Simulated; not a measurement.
Two G0W0 runs on GaS/GaS (GaSe type bilayer).

The cell holds 8 atoms: 4 Ga and 4 S. Its edges and angles: a = 3.593 Å, b = 3.593 Å, c = 47.900 Å, α = 90.0°, β = 90.0°, γ = 120.0°. Regions: layer 1 (GaS), 4 atoms (2 Ga and 2 S); layer 2 (GaS), 4 atoms (2 Ga and 2 S). Vacuum lies along c.

```xyz
8
Lattice="3.5934 0.0000 0.0000 -1.7967 3.1120 0.0000 0.0000 0.0000 47.9000" Properties=species:S:1:pos:R:3
Ga    0.0000    2.0747   21.3270
Ga    0.0000    2.0747   18.8777
S     1.7967    1.0373   22.4143
S     1.7967    1.0373   17.7864
Ga    0.0000    0.0000   29.0222
Ga    0.0000    0.0000   26.5728
S     0.0000    2.0747   30.1136
S     0.0000    2.0747   25.4861
```

The structure was relaxed with PBE-D3(BJ). The runs that relaxed it are not among those shown.

The first (start PBE, 6×6×1 mesh, 496 empty bands, screening to 55 eV, PAW set soft_1 files; 4 threads of Arm Neoverse N1, shared host) gave, on its mesh: starting gap 2.10 eV, G0W0 gap 3.06 eV, mean of 1 + 4πα/V (set by the cell height) 2.37, 19 min.

**Question.** The second changes empty bands from 496 to 199 and screening cutoff (eV) from 55.0 to 30. What does it give?

It gave: starting gap 2.10 eV, G0W0 gap 2.98 eV, mean of 1 + 4πα/V (set by the cell height) 2.38, 4.3 min. The G0W0 gap moves by −0.08 eV, +0.00 eV from the start and −0.08 eV from the correction. Σc changes by +0.27 eV at the valence top and +0.19 eV at the conduction bottom, and Σx − Vxc between them by +0.00 eV.

Limits: not at the basis limit; coarse mesh for a sheet; no spin-orbit coupling.

[Paths, hosts, dates, memory and timing lines, banners, echoed tables and standing remarks are left out of the program output.]

[Logs are printed without paths, hosts, clocks, repeated set-up lines and the standing remarks that a program may print on its own settings, such as how far it seeks lower states.]

[Runs of the session that timed out or met a known fault of the program may be left out.]

[Cells called generated may have been cut or substituted from an entry of the Crystallography Open Database or the Materials Project.]

[Hosts, paths, dates, database ids (printed as entryN), source tags and the programs' standing remarks are cut or masked in the printed files.]
